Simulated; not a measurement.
Computed results, one entry a study.

```
Sc3BC (built on the sites of a database entry of Sc3InC): phonons and vibrationa
1.0
     4.26670    0.00000    0.00000
     0.00000    4.26670    0.00000
     0.00000    0.00000    4.26670
Sc B C
3 1 1
Direct
  0.50000 0.00000 0.50000
  0.00000 0.50000 0.50000
  0.50000 0.50000 0.00000
  0.00000 0.00000 0.00000
  0.50000 0.50000 0.50000
# method: DFT LDA, scalar-relativistic, plane waves, PAW
# program: unnamed code
# settings of one run: cutoff 420 eV, 8×8×8 k-mesh, 4×4×4 q-mesh, Methfessel-Paxton occupations, smearing width 0.2 eV
# cost: 5 runs, 4.5 min in all on 8 threads of Intel Xeon Platinum 8488C (Sapphire Rapids), shared host (the runs of this entry)
# notes: The structure was built from a prototype and need not be the compound’s stable phase. The program’s warnings: phonon interpolation lacks dipole term, unresolved pair at count and vibrations at or below zero. With no gap, or one that is small against the smearing, the frequencies hang on the k mesh and the smearing, most of all near Kohn anomalies. The starting cell was built on a prototype and not taken from a measurement, so the phase need not exist. These are harmonic frequencies at zero temperature: anharmonic shifts, linewidths and thermal expansion are left out.
# space group after relaxation (within 0.01 Å): Pm-3m
# volume per atom: 15.5 Å³
# electronic character: no gap on this mesh
# highest optical mode at the zone centre (no LO-TO term): 547 cm⁻¹
# lowest optical zone-centre mode: -127 cm⁻¹
# lowest mode on the q mesh (acoustic modes at Γ apart): -131 cm⁻¹
# highest frequency on the path or at a solved wavevector: 666 cm⁻¹
# imaginary modes on the 4×4×4 q mesh: yes
```

[Logs are printed without paths, hosts, clocks, repeated set-up lines and the standing remarks that a program may print on its own settings, such as how far it seeks lower states.]

[Hosts, paths, dates, database ids (printed as entryN), source tags and the programs' standing remarks are cut or masked in the printed files.]
